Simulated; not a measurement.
# How does a perpendicular field change the gap of a stack? F-CC-F chair bilayer, AA; 1T-PtS2 3 layers, AA; and others

A field along the normal shifts the electron levels of the layers of a stack against each other, which can narrow the gap. How much does it do so in these stacks?

How it was computed: unnamed code, plane waves with PAW datasets (the program's set soft_2), functional as listed. Cell and atoms are relaxed without field and then held; the field is the one outside the slab, along the direction from the lower to the upper layer, with a dipole correction. It raises electron energies on the upper side; 18 Å of vacuum. The vacuum step is the upper level less the lower, without field. Each gap is the smaller of those found on the symmetry path and on the k-mesh.

What came out:

```
                      stack  functional  outer atoms apart (Å)  vacuum step (eV)  gap, no field (eV)  largest field (V/Å)  gap there (eV)  mean slope (eV per V/Å)
   F-CC-F chair bilayer, AA      PBE-D4                    9.2              0.00                3.09                  0.3            2.45                    −2.12
H-GeGe-H chair 3 layers, AA  PBE-D3(BJ)                   13.5              0.00                0.91                  0.3            0.38                    −1.78
    H-type WSSe bilayer, AA  PBE-D3(BJ)                   10.1             +1.42                1.09                  0.3            0.69                    −1.35
      1T-SnSe2 3 layers, AB  PBE-D3(BJ)                   16.3              0.00                0.46                  0.4            0.08                    −0.95
 H-GeGe-H chair bilayer, AA  PBE-D3(BJ)                    8.7              0.00                0.98                  0.3            0.73                    −0.82
  puckered SnS 3 layers, AA  PBE-D3(BJ)                   14.0              0.00                0.92                  0.4            0.85                    −0.16
       1T-PtS2 3 layers, AA  PBE-D3(BJ)                   11.9              0.00                0.57                  0.3            0.56                    −0.04
```

**Reading.** The mean slope runs from −2.12 (F-CC-F chair bilayer, AA) to −0.04 eV per V/Å (1T-PtS2 3 layers, AA). The gap changes by under 0.02 eV in 1 of 7. Unscreened, electron energies at the outer atoms would part by the field times their distance, 9.2 eV per V/Å for F-CC-F chair bilayer, AA; its mean slope is 23 % of that, as the stack screens the field and band edges need not sit on the outer layers.

**Limits.** The change need not be linear, and the largest fields differ between rows. Functionals are mixed. Spin-orbit coupling is left out; slopes are formed before rounding. Magnetic stacks, RPBE runs, gaps under 0.3 eV, affinities under 2.5 eV (where a strong field can spill charge into the vacuum) and elements from Hg on are not in this series. A stack with a vacuum step answers the two signs of the field differently. The table is a selection: not every member that was run is listed.

Wall times in the study that this comes from, which may hold more runs than are used here:

| run | level | formula | atoms | k-mesh | cutoff | hardware | runs | wall time |
| --- | --- | --- | --- | --- | --- | --- | --- | --- |
| cell relaxation | PBE-D4 | CF | 8 | 18×18×1 | 420 eV | 4 threads of AMD EPYC 9R45 (Zen 5), shared host | 1 | 23 s |
| SCF, bands and DOS | PBE-D4 | CF | 8 | 24×24×1 | 420 eV | 4 threads of AMD EPYC 9R45 (Zen 5), shared host | 2 | 17 to 18 s each |
| SCF and bands | PBE-D4 | CF | 8 | 24×24×1 | 420 eV | 4 threads of AMD EPYC 9R45 (Zen 5), shared host | 4 | 4.9 to 5 s each |
| relaxation of atoms | PBE-D4 | CF | 8 | 18×18×1 | 420 eV | 4 threads of AMD EPYC 9R45 (Zen 5), shared host | 2 | 4.6 to 4.8 s each |
| SCF | LDA | CF | 8 | 12×12×1 | 420 eV | 4 threads of AMD EPYC 9R45 (Zen 5), shared host | 2 | 1.4 s each |
| SCF | PBE | CF | 8 | 12×12×1 | 420 eV | 4 threads of AMD EPYC 9R45 (Zen 5), shared host | 2 | 1.2 to 1.4 s each |
| SCF | r2SCAN | CF | 8 | 12×12×1 | 500 eV | 4 threads of AMD EPYC 9R45 (Zen 5), shared host | 2 | 3.2 s each |
| SCF | HSE06 | CF | 8 | 12×12×1 | 420 eV | 4 threads of AMD EPYC 9R45 (Zen 5), shared host | 2 | 27 s each |
| cell relaxation | PBE-D3(BJ) | GeH | 12 | 12×12×1 | 420 eV | 4 threads of Intel Xeon at 2.50GHz (Skylake/Cascade Lake), shared host | 1 | 5.5 min |
| SCF, bands and DOS | PBE-D3(BJ) | GeH | 12 | 12×12×1 | 420 eV | 4 threads of Intel Xeon at 2.50GHz (Skylake/Cascade Lake), shared host | 1 | 45 s |
| SCF and bands | PBE-D3(BJ) | GeH | 12 | 12×12×1 | 420 eV | 4 threads of Intel Xeon at 2.50GHz (Skylake/Cascade Lake), shared host | 4 | 49 to 54 s each |
| cell relaxation | PBE-D3(BJ) | WSeS | 6 | 12×12×1 | 420 eV | 4 threads of Arm Neoverse N1, overloaded host | 1 | 6 min |
| SCF, bands and DOS | PBE-D3(BJ) | WSeS | 6 | 18×18×1 | 420 eV | 4 threads of Arm Neoverse N1, shared host | 2 | 1.9 min each |
| SCF and bands | PBE-D3(BJ) | WSeS | 6 | 18×18×1 | 420 eV | 4 threads of Arm Neoverse N1, shared host | 4 | 78 to 90 s each |
| SCF and bands | PBE, spin-orbit | WSeS | 6 | 12×12×1 | 420 eV | 4 threads of Arm Neoverse N1, shared host | 2 | 3 to 4.9 min each |
| cell relaxation | PBE-D3(BJ) | SnSe2 | 9 | 12×12×1 | 420 eV | 4 threads of Arm Neoverse V1, shared host | 1 | 12 min |
| SCF, bands and DOS | PBE-D3(BJ) | SnSe2 | 9 | 12×12×1 | 420 eV | 4 threads of Arm Neoverse V1, shared host | 1 | 60 s |
| SCF and bands | PBE-D3(BJ) | SnSe2 | 9 | 12×12×1 | 420 eV | 4 threads of Arm Neoverse V1, shared host | 10 | 59 to 67 s each |
| cell relaxation | PBE-D3(BJ) | GeH | 8 | 12×12×1 | 420 eV | 2 threads of Arm Neoverse N1, shared host | 1 | 6.3 min |
| SCF, bands and DOS | PBE-D3(BJ) | GeH | 8 | 12×12×1 | 420 eV | 2 threads of Arm Neoverse N1, shared host | 1 | 53 s |
| SCF and bands | PBE-D3(BJ) | GeH | 8 | 12×12×1 | 420 eV | 2 threads of Arm Neoverse N1, shared host | 4 | 54 to 57 s each |
| cell relaxation | PBE-D3(BJ) | SnS | 12 | 8×8×1 | 420 eV | 4 threads of Intel Xeon Platinum 8488C (Sapphire Rapids), shared host | 1 | 16 min |
| SCF, bands and DOS | PBE-D3(BJ) | SnS | 12 | 10×12×1 | 420 eV | 4 threads of Intel Xeon Platinum 8488C (Sapphire Rapids), shared host | 1 | 67 s |
| SCF and bands | PBE-D3(BJ) | SnS | 12 | 10×12×1 | 420 eV | 4 threads of Intel Xeon Platinum 8488C (Sapphire Rapids), shared host | 10 | 70 to 75 s each |
| cell relaxation | PBE-D3(BJ) | PtS2 | 9 | 12×12×1 | 420 eV | 4 threads of AMD EPYC (Zen 3), shared host | 1 | 2.4 min |
| SCF, bands and DOS | PBE-D3(BJ) | PtS2 | 9 | 18×18×1 | 420 eV | 4 threads of AMD EPYC (Zen 3), shared host | 1 | 58 s |
| SCF and bands | PBE-D3(BJ) | PtS2 | 9 | 18×18×1 | 420 eV | 4 threads of AMD EPYC (Zen 3), shared host | 4 | 61 to 64 s each |

[Logs are printed without paths, hosts, clocks, repeated set-up lines and the standing remarks that a program may print on its own settings, such as how far it seeks lower states.]
